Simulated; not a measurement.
# Stack of 2H-NbSTe under TaSi2As4, upper layer turned by 180° in a perpendicular field, part 2 of 4

What dipole does a perpendicular field induce in the stack of 2H-NbSTe under TaSi2As4, upper layer turned by 180°? A positive field points along +c.

Plane-wave DFT, PBE-D3(BJ), built-in PAW (the session's first sound run).

So far. Step 2 (Relaxation): The lattice constant a goes from 3.625 to 3.585 Å.

## (3) Single point, field 0

A sawtooth potential applies the field, turning back in the middle of the vacuum. With the dipole correction the typed value is the field outside the slab. The induced dipole is small, so the SCF threshold is tight.

The cell differs from the one that the last finished run ended in (c 62.617 → 34.716 Å).

Input file input.yaml:

```yaml
crystal:
  lattice:
    - [3.5853510617, 0.0, 0.0]
    - [-1.7926755308, 3.1050051009, 0.0]
    - [0.0, 0.0, 34.716079796]
  atoms:
    - { symbol: Te, position: [0.3333333333, 0.6666666667, 0.2592458611] }
    - { symbol: Nb, position: [0.0, 0.0, 0.3149993136], spin: 0.26 }
    - { symbol: S, position: [0.3333333333, 0.6666666667, 0.3543957955], spin: 0.03 }
    - { symbol: As, position: [0.3333333333, 0.6666666667, 0.4518464665] }
    - { symbol: Si, position: [0.0, 0.0, 0.4839703968] }
    - { symbol: As, position: [0.0, 0.0, 0.5515231409] }
    - { symbol: Ta, position: [0.3333333333, 0.6666666667, 0.5963219368], spin: 0.01 }
    - { symbol: As, position: [0.0, 0.0, 0.6412191259] }
    - { symbol: Si, position: [0.0, 0.0, 0.7085749452] }
    - { symbol: As, position: [0.3333333333, 0.6666666667, 0.7407541389] }
magnetization:
  spin_polarized: true
kpoints:
  mp_grid: { grid: [18, 18, 1] }
  band_path:
    path: [[0, 0, 0], [0.5, 0, 0], [0.33333333, 0.33333333, 0], [0, 0, 0]]
    npoints: 16
hamiltonian:
  xc: pbe
  dispersion: d3bj
scf:
  occupations: { method: fermi_dirac, width: 0.05 }
  convergence: { dr2_threshold: 1.0e-10 }
efield:
  axis: 3
  dipole_correction: true
  ramp_position: 0.97
  ramp_width: 0.06
  amplitude: 0
output:
  dos: { projected: true, e_range: [-6, 5] }
  bader: true
  write_potential: true
  write_density: true
  volumetric_format: npy
  elf: true
```

Started as:

```console
$ dft run input.yaml --threads 4 --pin off --max-ram 12288MiB --backend cpu --events-out ev --progress --plain --runs-dir out
```

Numbers of over 12 decimals in the logs are rounded to 6 here.

Output:

```text
[...]
Crystal: 10 atoms, lattice volume = 386.478 Å³
Basis set: ecut = 420 eV, 7407 PW (Γ)
Bands: 70, of which v1, the nominal top of the filled ones, is band 58 counted from 1 (57 counted from 0)
Symmetry: 6 space group operations
k-points: 37 of 324 (time reversal used)
[...]
Starting moments: Σ|m| = 0.3 μB on 3 of 10 sites
[...]
SCF iter   1: F=—  HF=-43069.773250 eV  |F-HF|=—  |Δ(HF+E_count)|=         —  Δρ=1.67e-2 (↑1.67e-2 ↓1.60e-2)  dr2=2.37e1  dr2_m=2.82e-3  M=0.172 μB ∫|m|=0.193 μB  β_m=0.70  ethr=3.10e-3  p=-0.000 e·Å  D=-7.94e-7 V/Å  ΔV_dip=0.00 eV  dr2_dipole=7.78e0  V_vac-E_F(+/−)=6.12/6.12 eV  ⟨swp⟩=8.5  Hψ=21657  notcnv=0
[...]
efield: sawtooth ramp at fractional position 0.9700 (set: `efield.ramp_position`, or a place that a band, a saddle search or an elastic batch's reference lends), width 0.0600; the density the first Hamiltonian is built on has a dipole p = -0.000 e·Å; the dipole correction subtracts the counter field D = -7.94e-7 V/Å, which shifts the + side's vacuum level by +0.00 eV against the − side's; the planar-averaged density in the ramp window peaks in size at 3.5e-6 e/Å³
[...]
SCF iter   2: F=—  HF=-43069.407348 eV  |F-HF|=—  |Δ(HF+E_count)|=   3.66e-1  Δρ=1.06e-2 (↑1.06e-2 ↓1.05e-2)  dr2=8.49e0  dr2_m=2.73e-4  M=0.204 μB ∫|m|=0.210 μB  β_m=0.51  ethr=3.10e-3  p=0.003 e·Å  D=1.30e-3 V/Å  ΔV_dip=-0.05 eV  dr2_dipole=2.91e0  V_vac-E_F(+/−)=5.58/5.63 eV  ⟨swp⟩=2.8  Hψ=7933  notcnv=0  defer=267
density mixer auto → msr1: a metal under ldos (density of states about μ 0.64 of a free-electron gas's, 90 screened modes)
SCF iter   3: F=—  HF=-43069.468559 eV  |F-HF|=—  |Δ(HF+E_count)|=   6.12e-2  Δρ=2.57e-3 (↑2.57e-3 ↓2.57e-3)  dr2=2.25e-1  dr2_m=4.71e-4  M=0.209 μB ∫|m|=0.215 μB  β_m=0.59  ethr=3.10e-3  p=0.005 e·Å  D=2.46e-3 V/Å  ΔV_dip=-0.09 eV  dr2_dipole=5.32e-2  V_vac-E_F(+/−)=4.87/4.95 eV  ⟨swp⟩=3.1  Hψ=7937  notcnv=0  defer=274
[...]
SCF iter  18: F=-43069.491496 eV  HF=-43069.491496 eV  |F-HF|=6.55e-11  |Δ(HF+E_count)|=  1.75e-10  Δρ=5.53e-8 (↑5.02e-8 ↓5.53e-8)  dr2=6.69e-11  dr2_m=5.85e-12  M=0.531 μB ∫|m|=0.549 μB  ethr=1.00e-12  p=0.006 e·Å  D=2.97e-3 V/Å  ΔV_dip=-0.10 eV  dr2_dipole=1.71e-12  V_vac-E_F(+/−)=4.89/4.99 eV  ⟨swp⟩=11.9  Hψ=21556  notcnv=0
SCF 1 converged in 18 iterations: F = -43069.491496 eV  dr2 = 6.69e-11
[...]
NSCF: frozen V_eff on 49 k-points
efield: sawtooth ramp at fractional position 0.9700 (kept from the solve that this one continues, or follows in the run), width 0.0600; the density the first Hamiltonian is built on has a dipole p = 0.006 e·Å; the dipole correction subtracts the counter field D = 2.97e-3 V/Å, which shifts the + side's vacuum level by -0.10 eV against the − side's; the planar-averaged density in the ramp window peaks in size at 3.4e-6 e/Å³
SCF converged after 18 iterations
Magnetization: 0.5308 μB (58.2654 up, 57.7346 down)
Absolute magnetization: 0.5495 μB (∫|ρ↑−ρ↓|, with the PAW one-centre terms)
[...]
Per-site moments (μB) at R_I (Å): [(0.0037303, 1.169002), (0.257719, 1.023424), (0.034402, 1.023424), (0.000835129, 0.969912), (0.000787004, 0.967381), (0.000345308, 0.967381), (0.00174101, 1.068023), (-2.5304919071737667e-5, 0.964561), (0.000119469, 0.964561), (9.377409429441215e-5, 0.970288)]
Free energy (F): -43069.491496 eV
[...]
Internal energy: -43069.444359 eV  (E = F + TS)
E sigma→0 (E₀):  -43069.467928 eV
Entropy (-TS):   -0.047138 eV (-4.714 meV/atom)
Fermi energy:    3.424874 eV
Dipole field:    D = 0.002964 V/Å  (p = 0.006331 e·Å, saw-weighted, corrected)
Work function:   Φ+ = 4.8861 eV   Φ− = 4.9890 eV
Levels:          The Fermi level and band energies are counted from a zero that moves with the ramp; work functions are not
[...]
--- Band table (eV; the first three rows and the last of 74) ---
  k-point 0 ↑: bands = [... 54 lower, 2.9031, 3.2790, 3.2790, 3.6325, 4.5000, 6.0208, 6.0208, 6.1225, ... 8 higher]
  k-point 1 ↑: bands = [... 54 lower, 2.8138, 3.1733, 3.2087, 3.6560, 4.4282, 5.9653, 6.0728, 6.2713, ... 8 higher]
  k-point 2 ↑: bands = [... 54 lower, 2.5984, 2.9505, 3.0218, 3.6408, 4.2151, 5.7373, 5.9419, 5.9962, ... 8 higher]
  k-point 36 ↓: bands = [... 54 lower, 1.5979, 2.0971, 2.6862, 3.7337, 4.1798, 4.8799, 4.9876, 5.2868, ... 8 higher]
--- Bader charges: 10 sites ---
  site symbol  charge [e]  shift [e]    m [muB]
     0     Te     -0.4897     0.0001     0.0303
     1     Nb      1.3746     0.0010     0.3918
     2      S     -0.9211     0.0008     0.1000
     3     As     -0.7377     0.0092     0.0028
     4     Si      1.0672     0.0123     0.0015
     5     As     -0.9514     0.0052     0.0012
     6     Ta      1.3130     0.0042     0.0026
     7     As     -0.9630     0.0059     0.0003
     8     Si      1.0877     0.0131     0.0002
     9     As     -0.7795     0.0093     0.0002
  estimated error of the sums over rays = 8.6e-4 e
```

The job ended after 1.9 min (4 threads of Intel Xeon Platinum 8488C (Sapphire Rapids), shared host; peak memory 2.4 GiB).

Numbers from this step:

* energy at zero smearing: -43069.4679 eV
* total moment: 0.5308 μB
* work function, upper face: 4.886 eV
* work function, lower face: 4.989 eV
* dipole along the normal: 0.006331 e·Å
* step between the vacuum levels: -0.1029 eV

Running mean over a fixed 2.7 Å (it still follows the layers) of the planar mean; the ramp of the sawtooth is left out. The electron's electrostatic potential energy less the Fermi level by z:

```csv
z (Å),electron's electrostatic potential energy less the Fermi level (eV)
4,4.99
5,4.98
6,4.90
7,3.62
8,1.47
9,-1.69
10,-6.31
11,-8.64
12,-6.88
13,-0.680
14,1.83
15,-0.367
16,-4.91
17,-4.37
18,-2.41
19,-2.34
20,-6.70
21,-7.29
22,-4.43
23,-1.57
24,-4.06
25,-5.15
26,-2.51
27,2.05
28,4.44
29,4.86
30,4.88
31,4.89
```

The density of states has structure finer than the step of the table below, so its rows give means over 0.25 eV, whole bins alone (the curve runs from -6 to 1.99 eV). Peaks (eV: height): total -4.620: 11.8, -4.240: 13.5, -3.630: 14.8, -3.080: 13.7, -1.370: 19.7, -1.230: 10.7, -1.040: 15.9; up -4.620: 7.02, -4.240: 6.41, -3.110: 7.38, -1.370: 15.1, -1.310: 7.31, -1.070: 8.30, -0.270: 6.23; down -4.240: 7.12, -3.630: 12.6, -3.080: 6.59, -2.940: 5.76, -1.340: 10.6, -1.230: 7.12, -1.040: 9.89.

Table of density of states by energy, zero at the Fermi level; means over each step; values in states/eV a cell:

```csv
energy (eV),total,up,down
-5.75,0.572,0.287,0.285
-5.50,1.36,0.687,0.672
-5.25,0.200,0.200,0
-5.00,3.41,1.87,1.54
-4.75,7.93,4.33,3.60
-4.50,7.10,3.20,3.90
-4.25,7.22,3.58,3.64
-4.00,6.08,3.16,2.92
-3.75,6.68,3.19,3.48
-3.50,6.06,2.63,3.42
-3.25,6.76,3.91,2.85
-3.00,8.92,3.95,4.97
-2.75,5.77,2.78,2.99
-2.50,5.78,2.89,2.88
-2.25,6.91,3.47,3.44
-2.00,7.04,3.57,3.47
-1.75,7.17,3.56,3.61
-1.50,8.03,4.43,3.60
-1.25,10.0,4.99,5.03
-1.00,10.4,5.32,5.12
-0.75,5.41,2.32,3.09
-0.50,1.50,0.782,0.723
-0.25,5.09,3.78,1.31
0.00,5.89,2.17,3.72
0.25,3.50,1.25,2.26
0.50,1.04,0.488,0.547
0.75,0.542,0.256,0.286
1.00,0.284,0.114,0.170
1.25,0.395,0.281,0.114
1.50,2.34,1.37,0.970
1.75,6.50,3.92,2.57
```

Projected DOS per atom over height of the atomic layer and energy from the Fermi level. Layers: Te Nb S As Si As Ta As Si As from below.

Ten even steps from '_' (0.00 states/eV) to '@' (2.57 states/eV), each cell a mean:
```
--@@__..::__::__::..
__..________..______
____________________
____________________
__::________--______
__##..____..##..____
__--..____..--..____
::--__..__::--::__..
##++::--..==++==__::
**::::::..======..--
==....--..::--::..==
--....==::::::::::++
::____--::::::::::--
::--##::..::..::..::
::--**::....::....::
----##::..::::......
--::==....::::::....
----==....--::--::..
::--**::::--::--::::
......______________
____________________
____________________
```
Columns: height of the atomic layer (Å) from 9 to 25.7 (not evenly spaced); rows upwards: energy from the Fermi level (eV) from -5.96 to 1.96.

Projected DOS per atom, spin up over height of the atomic layer and energy from the Fermi level. Layers: Te Nb S As Si As Ta As Si As from below.

Ten even steps from '0' (0.00 states/eV) to '9' (1.65 states/eV), each cell a mean:
```
3901101011
0200001000
0000000000
0000000000
0000002000
0300005000
0510002000
1101012100
5412034301
5212033303
3112112113
2103122214
1002111212
2241111111
1351111111
2251111111
2231111111
2221121211
1351221211
0110000000
0000000000
0000000000
```
Columns: height of the atomic layer (Å) from 9 to 25.7 (not evenly spaced); rows upwards: energy from the Fermi level (eV) from -5.96 to 1.96.

Projected DOS per atom, spin down over height of the atomic layer and energy from the Fermi level. Layers: Te Nb S As Si As Ta As Si As from below.

Ten even steps from '0' (0.00 states/eV) to '9' (1.28 states/eV), each cell a mean:
```
2701202021
0000001000
0000000000
0000000000
0300003000
1920017100
0000013100
4401023201
7423145402
5222044413
4113123214
3114222225
2003222223
2492121212
1242112112
3382122111
3231122211
3451132321
2352232322
0010000000
0000000000
0000000000
```
Columns: height of the atomic layer (Å) from 9 to 25.7 (not evenly spaced); rows upwards: energy from the Fermi level (eV) from -5.96 to 1.96.

Deep bands are left out, so band numbers here count from the lowest band kept and differ from the log's. The electronic bands at the labelled points (eV, zero at the Fermi level; # counts the bands kept):

```csv
point,up #17,up #18,up #19,up #20,down #17,down #18,down #19,down #20
Γ,-0.15,-0.15,0.21,1.08,-0.14,-0.14,0.24,1.31
halfway,-0.99,-0.90,-0.19,-0.05,-0.90,-0.85,-0.14,0.19
M,-0.78,-0.73,-0.35,-0.15,-0.73,-0.72,-0.15,-0.06
halfway,-1.41,-1.00,-0.13,0.14,-1.38,-0.97,0.14,0.19
K,-1.36,-0.75,-0.04,0.75,-1.33,-0.74,0.31,0.75
halfway,-1.11,-1.04,-0.17,-0.04,-1.08,-0.98,-0.07,0.14
Γ,-0.15,-0.15,0.21,1.08,-0.14,-0.14,0.24,1.31
```

Site moment by atom:

```csv
atom,site moment (μB)
Te1,0.004
Nb2,0.258
S3,0.034
As4,0.001
Si5,0.001
As6,0.000
Ta7,0.002
As8,0.000
Si9,0.000
As10,0.000
```

Spin density in the ca plane at fractional y = 0.667, with atoms of Te and S and As and Ta within 0.2 Å of it.

Ten even steps from '0' (-0.30 × 1e-2 e/Å³) to '9' (4.30 × 1e-2 e/Å³), each cell a mean:
```
00000000000148842110000000000000000000000000
00000000000149942110000000000000000000000000
00000000000147631111000000000000000000000000
00000000000123311111100000000000000000000000
00000000000011111133210000000000000000000000
00000000000000011035310000000000000000000000
00000000000000011034210000000000000000000000
00000000000112211122110000000000000000000000
00000000000135421111100000000000000000000000
```
Columns run along c (16.0 Å, from fractional 0.17 to 0.63 of the cell), rows up along a (3.6 Å). Atoms in or near the plane, at fractional coordinates: Te at (0.26, 0.33), S at (0.35, 0.33), As at (0.45, 0.33), Ta at (0.60, 0.33).

ELF in the ca plane at fractional y = 0.667, with atoms of Te and S and As and Ta within 0.2 Å of it. It is the smooth field of the valence electrons, not physical close to the nuclei.

Ten even steps from '0' (0.00) to '9' (0.88), each cell a mean:
```
00001233444212212332000012356765445677743357
00000012232112211110000001235655445677754467
00013455566311124654200135567765334677632246
01357876556631368998620588777764113565334424
13589863124542588689931687545653001232377762
14799850003432584049941796323542000111472373
13689851013532586269941797324542001221474572
02478875345632489999821688766763102454257642
00135776667521247887410367778874224677422235
```
Columns run along c (16.0 Å, from fractional 0.17 to 0.63 of the cell), rows up along a (3.6 Å). Atoms in or near the plane, at fractional coordinates: Te at (0.26, 0.33), S at (0.35, 0.33), As at (0.45, 0.33), Ta at (0.60, 0.33).

Valence density in the ca plane at fractional y = 0.667, with atoms of Te and S and As and Ta within 0.2 Å of it. It is the smooth field of the valence electrons, not physical close to the nuclei.

Ten steps, logarithmic in the rise over the least value, from '0' (0 e/Å³) to '9' (27 e/Å³), each cell a mean:
```
10000000000111110011111111111111001111100000
10000000000111110011111111111111001111000000
11100000001111110001111111111110001111110000
22210000112221100000111233211100000122221000
33321000246642100000012555421000000125763100
31232001269962100000013556521000000137985200
32332001258852100000013566521000000136874200
33321000124432100000112344311100000123432100
12110000011211100001111111111110001112111000
```
Columns run along c (16.0 Å, from fractional 0.34 to 0.80 of the cell), rows up along a (3.6 Å). Atoms in or near the plane, at fractional coordinates: S at (0.35, 0.33), As at (0.45, 0.33), Ta at (0.60, 0.33), As at (0.74, 0.33).

The work function of the upper face is 4.89 eV.

## (4) Single point, field 0.03 V/Å

input.yaml, as its differences from that of step 3:

```diff
@@ -34,6 +34,4 @@
   ramp_width: 0.06
-  amplitude: 0
+  amplitude: 0.03
 output:
-  dos: { projected: true, e_range: [-6, 5] }
-  bader: true
   write_potential: true
@@ -41,2 +39 @@
   volumetric_format: npy
-  elf: true
```

Output:

```text
[...]
Crystal: 10 atoms, lattice volume = 386.478 Å³
Basis set: ecut = 420 eV, 7407 PW (Γ)
Bands: 70, of which v1, the nominal top of the filled ones, is band 58 counted from 1 (57 counted from 0)
Symmetry: 6 space group operations
k-points: 37 of 324 (time reversal used)
[...]
Starting moments: Σ|m| = 0.3 μB on 3 of 10 sites
[...]
k-point 0 ↑: bands = [... 54 lower, 2.9038, 3.2777, 3.2777, 3.6321, 4.4981, 6.0185, 6.0185, 6.1250, ... 8 higher]
  k-point 1 ↑: bands = [... 54 lower, 2.8144, 3.1716, 3.2073, 3.6555, 4.4263, 5.9627, 6.0706, 6.2734, ... 8 higher]
  k-point 2 ↑: bands = [... 54 lower, 2.5983, 2.9489, 3.0204, 3.6400, 4.2132, 5.7332, 5.9409, 5.9982, ... 8 higher]
  k-point 36 ↓: bands = [... 54 lower, 1.5963, 2.0965, 2.6852, 3.7301, 4.1780, 4.8772, 4.9866, 5.2844, ... 8 higher]
[key lines of the parts left out:]
SCF converged after 18 iterations
Magnetization: 0.5283 μB (58.2642 up, 57.7358 down)
Free energy (F): -43069.492215 eV
Fermi energy:    3.422539 eV
Dipole field:    D = 0.019457 V/Å  (p = 0.041557 e·Å, saw-weighted, corrected)
```

Wall time 88 s (4 threads); peak memory 2.4 GiB; 5.8 min of CPU time.

The dipole is 0.0416 e·Å, 0.0352 e·Å from its value without field.

## (5) Single point, field -0.03 V/Å

input.yaml, as its differences from that of step 4:

```diff
@@ -34,3 +34,3 @@
   ramp_width: 0.06
-  amplitude: 0.03
+  amplitude: -0.03
 output:
```

Output:

```text
[...]
Crystal: 10 atoms, lattice volume = 386.478 Å³
Basis set: ecut = 420 eV, 7407 PW (Γ)
Bands: 70, of which v1, the nominal top of the filled ones, is band 58 counted from 1 (57 counted from 0)
Symmetry: 6 space group operations
k-points: 37 of 324 (time reversal used)
[...]
Starting moments: Σ|m| = 0.3 μB on 3 of 10 sites
[...]
k-point 0 ↑: bands = [... 54 lower, 2.9024, 3.2802, 3.2802, 3.6328, 4.5018, 6.0230, 6.0230, 6.1196, ... 8 higher]
  k-point 1 ↑: bands = [... 54 lower, 2.8131, 3.1748, 3.2099, 3.6565, 4.4300, 5.9678, 6.0750, 6.2685, ... 8 higher]
  k-point 2 ↑: bands = [... 54 lower, 2.5988, 2.9520, 3.0232, 3.6415, 4.2169, 5.7412, 5.9424, 5.9943, ... 8 higher]
  k-point 36 ↓: bands = [... 54 lower, 1.5994, 2.0976, 2.6873, 3.7373, 4.1815, 4.8825, 4.9886, 5.2891, ... 8 higher]
[key lines of the parts left out:]
SCF converged after 18 iterations
Magnetization: 0.5332 μB (58.2666 up, 57.7334 down)
Free energy (F): -43069.491835 eV
Fermi energy:    3.427146 eV
Dipole field:    D = -0.013524 V/Å  (p = -0.028884 e·Å, saw-weighted, corrected)
```

It took 86 s on 4 threads; peak memory 2.4 GiB.

The dipole is -0.0289 e·Å, -0.0352 e·Å from its value without field.

## (6) Single point, field 0.15 V/Å

input.yaml, as its differences from that of step 5:

```diff
@@ -34,3 +34,3 @@
   ramp_width: 0.06
-  amplitude: -0.03
+  amplitude: 0.15
 output:
```

Output:

```text
[...]
Crystal: 10 atoms, lattice volume = 386.478 Å³
Basis set: ecut = 420 eV, 7407 PW (Γ)
Bands: 70, of which v1, the nominal top of the filled ones, is band 58 counted from 1 (57 counted from 0)
Symmetry: 6 space group operations
k-points: 37 of 324 (time reversal used)
[...]
Starting moments: Σ|m| = 0.3 μB on 3 of 10 sites
[...]
k-point 0 ↑: bands = [... 54 lower, 2.9065, 3.2722, 3.2722, 3.6299, 4.4899, 6.0086, 6.0086, 6.1313, ... 8 higher]
  k-point 1 ↑: bands = [... 54 lower, 2.8171, 3.1646, 3.2016, 3.6528, 4.4182, 5.9518, 6.0610, 6.2689, ... 8 higher]
  k-point 2 ↑: bands = [... 54 lower, 2.5986, 2.9419, 3.0143, 3.6361, 4.2051, 5.7162, 5.9344, 6.0073, ... 8 higher]
  k-point 36 ↓: bands = [... 54 lower, 1.5890, 2.0940, 2.6806, 3.7149, 4.1703, 4.8654, 4.9823, 5.2742, ... 8 higher]
[key lines of the parts left out:]
SCF converged after 18 iterations
Magnetization: 0.5184 μB (58.2592 up, 57.7408 down)
Free energy (F): -43069.505653 eV
Fermi energy:    3.412585 eV
Dipole field:    D = 0.085407 V/Å  (p = 0.182414 e·Å, saw-weighted, corrected)
```

Wall time 87 s (4 threads); peak memory 2.4 GiB; 5.7 min of CPU time.

The dipole is 0.182 e·Å, 0.176 e·Å from its value without field.

## (7) Single point, field 0.25 V/Å

input.yaml, as its differences from that of step 6:

```diff
@@ -34,3 +34,3 @@
   ramp_width: 0.06
-  amplitude: 0.15
+  amplitude: 0.25
 output:
```

Output:

```text
[...]
Crystal: 10 atoms, lattice volume = 386.478 Å³
Basis set: ecut = 420 eV, 7407 PW (Γ)
Bands: 70, of which v1, the nominal top of the filled ones, is band 58 counted from 1 (57 counted from 0)
Symmetry: 6 space group operations
k-points: 37 of 324 (time reversal used)
[...]
Starting moments: Σ|m| = 0.3 μB on 3 of 10 sites
[...]
k-point 0 ↑: bands = [... 54 lower, 2.9087, 3.2672, 3.2672, 3.6272, 4.4824, 5.9997, 5.9997, 6.1319, ... 8 higher]
  k-point 1 ↑: bands = [... 54 lower, 2.8191, 3.1580, 3.1964, 3.6498, 4.4107, 5.9418, 6.0524, 6.2570, ... 8 higher]
  k-point 2 ↑: bands = [... 54 lower, 2.5995, 2.9353, 3.0087, 3.6322, 4.1977, 5.7009, 5.9267, 6.0149, ... 8 higher]
  k-point 36 ↓: bands = [... 54 lower, 1.5817, 2.0915, 2.6764, 3.7015, 4.1630, 4.8545, 4.9782, 5.2649, ... 8 higher]
[key lines of the parts left out:]
SCF converged after 17 iterations
Magnetization: 0.5100 μB (58.2550 up, 57.7450 down)
Free energy (F): -43069.529767 eV
Fermi energy:    3.403533 eV
Dipole field:    D = 0.140398 V/Å  (p = 0.299865 e·Å, saw-weighted, corrected)
```

Wall time 86 s (4 threads); peak memory 2.4 GiB.

The dipole is 0.300 e·Å, 0.294 e·Å from its value without field.

[end of part 2 of 4]

[Logs are printed without paths, hosts, clocks, repeated set-up lines and the standing remarks that a program may print on its own settings, such as how far it seeks lower states.]

[Hosts, paths, dates, database ids (printed as entryN), source tags and the programs' standing remarks are cut or masked in the printed files.]

[Maps of the electrostatic potential energy from the program leave out the sawtooth potential of an applied field or a dipole correction, so their vacuum need not be flat; planar profiles and work functions include it.]

[The density of states shown here was stored with 400 of the rows of the run's finer table, so its peaks can read low, often by over a quarter, or be missed, and its means over a window can be off by a tenth or more.]
